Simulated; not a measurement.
# 1T-VF2 monolayer in a perpendicular field, part 2 of 2

Aim: how the 1T-VF2 monolayer screens a field along its normal, and what the field does to its bands. A positive field points along +c.

Plane-wave DFT, LDA, built-in PAW.

So far. Step 11 (Relaxing in the field, field -0.1 V/Å): The dipole is -0.0114 e·Å.

## (12) Response, atoms relaxed

This step: plane-wave DFT, LDA, built-in PAW; response to a field along the normal, atoms relaxed.

The same analysis on the two relaxed runs holds the ionic part too; their mesh is coarser, so small differences from the held value can come from that.

This step gave:

| Property | Result |
| --- | --- |
| equivalent conductor thickness p/(ε₀AE) | 3.534 Å |

Table of dipole of the cell by applied field:

```
applied field (V/Å)  dipole of the cell (e·Å)
            -0.1000                   -0.0114
             0.1000                    0.0114
```

Local field over the applied field, running mean. From the potentials at -0.1 and 0.1 V/Å; running mean over 2.5 Å. Table of local field over applied field by z:

```
z (Å)  local field over applied field
 4.02                            1.00
 4.45                           1.000
 4.88                           1.000
 5.31                           0.999
 5.74                           0.998
 6.17                           0.993
 6.60                           0.978
 7.04                           0.921
 7.47                           0.830
 7.90                           0.775
 8.33                           0.711
 8.76                           0.465
 9.19                           0.275
 9.62                           0.111
10.05                          0.0177
10.62                          0.0177
11.05                           0.111
11.49                           0.275
11.92                           0.465
12.35                           0.711
12.78                           0.775
13.21                           0.830
13.64                           0.921
14.07                           0.978
14.50                           0.993
14.93                           0.998
15.36                           0.999
15.79                           1.000
16.22                           1.000
16.65                            1.00
```

Electrons, planar mean, per unit field. Induced electron density against z:

```
z (Å)  induced electron density (e/Å³ per V/Å)
  5.5                                   3.7e-6
  6.0                                   1.4e-5
  6.5                                   5.4e-5
  7.0                                   2.2e-4
  7.5                                   8.6e-4
  8.0                                  0.00337
  8.5                                   0.0135
  9.0                                  0.00105
  9.5                                  -0.0192
 10.0                                  -0.0428
 10.5                                   0.0313
 11.0                                   0.0251
 11.5                                   0.0126
 12.0                                  -0.0167
 12.5                                 -0.00543
 13.0                                 -0.00140
 13.5                                  -3.5e-4
 14.0                                  -8.8e-5
 14.5                                  -2.2e-5
 15.0                                  -5.9e-6
 15.5                                  -1.7e-6
```

The induced dipole is that of a conductor 3.53 Å thick.

## (13) A changed input: basis.ecutrho_ratio = 8 and scf.n_extra_bands = 1

This step: plane-wave DFT, LDA, built-in PAW.

A run with a changed input: it repeats the earlier run at 0.03 V/Å with basis.ecutrho_ratio to 8 and scf.n_extra_bands to 1.

Input file input.yaml:

```yaml
crystal:
  lattice:
    - [2.5906895537, 0.0, 0.0]
    - [-1.2953447768, 2.2436029668, 0.0]
    - [0.0, 0.0, 20.6743736617]
  atoms:
    - { symbol: F, position: [0.6666666667, 0.3333333333, 0.4353215312] }
    - { symbol: V, position: [0.0, 0.0, 0.5] }
    - { symbol: F, position: [0.3333333333, 0.6666666667, 0.5646784688] }
kpoints:
  mp_grid: { grid: [18, 18, 1] }
  band_path:
    path: [[0, 0, 0], [0.5, 0, 0], [0.33333333, 0.33333333, 0], [0, 0, 0]]
    npoints: 16
hamiltonian:
  xc: lda
scf:
  occupations: { method: fermi_dirac, width: 0.02585 }
  convergence: { dr2_threshold: 1.0e-10 }
  n_extra_bands: 1
efield:
  axis: 3
  dipole_correction: true
  ramp_position: 0.97
  ramp_width: 0.06
  amplitude: 0.03
output:
  write_potential: true
  write_density: true
  volumetric_format: npy
basis:
  ecutrho_ratio: 8
```

Started as:

```bash
$ dft run input.yaml --threads 2 --pin off --max-ram 3072MiB --backend cpu --events-out ev --progress --plain --runs-dir out
```

The job ended after 5.4 s (2 threads of AMD EPYC 7B13 (Zen 3), shared host; peak memory 0.46 GiB; 10 s of CPU time).

This step gave:

| Property | Result |
| --- | --- |
| energy at zero smearing | -4449.2870 eV |
| dipole along the normal | 0.003127 e·Å |

Electronic bands along the path, in eV, zero at the Fermi level:

```
  point  band 10  band 11  band 12  band 13  band 14  band 15
      Γ    -6.62    -5.67    -5.67    -1.78    -0.25    -0.25
halfway    -6.79    -6.77    -6.09    -1.78    -0.08     0.84
      M    -7.13    -6.94    -6.28    -2.61     1.86     1.89
halfway    -7.50    -7.10    -6.92    -1.74     1.18     1.65
      K    -7.46    -7.45    -7.45    -0.13    -0.13     1.26
halfway    -7.10    -6.76    -6.43    -1.07    -0.96     1.44
      Γ    -6.62    -5.67    -5.67    -1.78    -0.25    -0.25
```

```
                     quantity  this run  earlier run  difference
dipole along the normal (e·Å)  0.003127     0.003127      3.0e-7
```

The dipole moves by under 0.5 % or 5e-5 e·Å.

Of the bands kept, 2 cross the Fermi level on this path.

## (14) The same run with other settings

An input spoilt on purpose, to show how the run answers: it repeats the earlier run at 0.03 V/Å with efield.amplitude from 0.03 to 0 and efield.dipole_correction from true to false, and scf.max_iter set to 100.

Edit input.yaml of step 13 so:

```diff
@@ -19,9 +19,9 @@
   convergence: { dr2_threshold: 1.0e-10 }
-  n_extra_bands: 1
+  max_iter: 100
 efield:
   axis: 3
-  dipole_correction: true
+  dipole_correction: false
   ramp_position: 0.97
   ramp_width: 0.06
-  amplitude: 0.03
+  amplitude: 0
 output:
@@ -30,3 +30 @@
   volumetric_format: npy
-basis:
-  ecutrho_ratio: 8
```

Elapsed: 0.03 s, on 2 threads; peak memory 0.042 GiB.

The program refused the input before any cycle.

The program's message: “Error: invalid value for `efield.amplitude`: is zero with dipole_correction: false — the section would apply nothing; set a non-zero amplitude, enable dipole_correction, or remove the block”

The fault put into the input: a field block that applies nothing.

## (15) Outcome

* gap without field: none
* work function, upper face: 5.46 eV
* equivalent conductor thickness, atoms held: 3.24 Å
* equivalent conductor thickness, atoms relaxed: 3.53 Å

**Reading.** The induced dipole equals that of a perfect conductor 3.24 Å thick, while the outer atoms lie 2.67 Å apart. Letting the atoms follow the field adds 0.29 Å to the equivalent conductor thickness: the ionic part of the response. There is no gap over 0.03 eV, with or without the field. The first relaxation ran with spin and lost its moment, and the later runs have none; other magnetic states were not tried.

[Logs are printed without paths, hosts, clocks, repeated set-up lines and the standing remarks that a program may print on its own settings, such as how far it seeks lower states.]

[Hosts, paths, dates, database ids (printed as entryN), source tags and the programs' standing remarks are cut or masked in the printed files.]

[Maps of the electrostatic potential energy from the program leave out the sawtooth potential of an applied field or a dipole correction, so their vacuum need not be flat; planar profiles and work functions include it.]
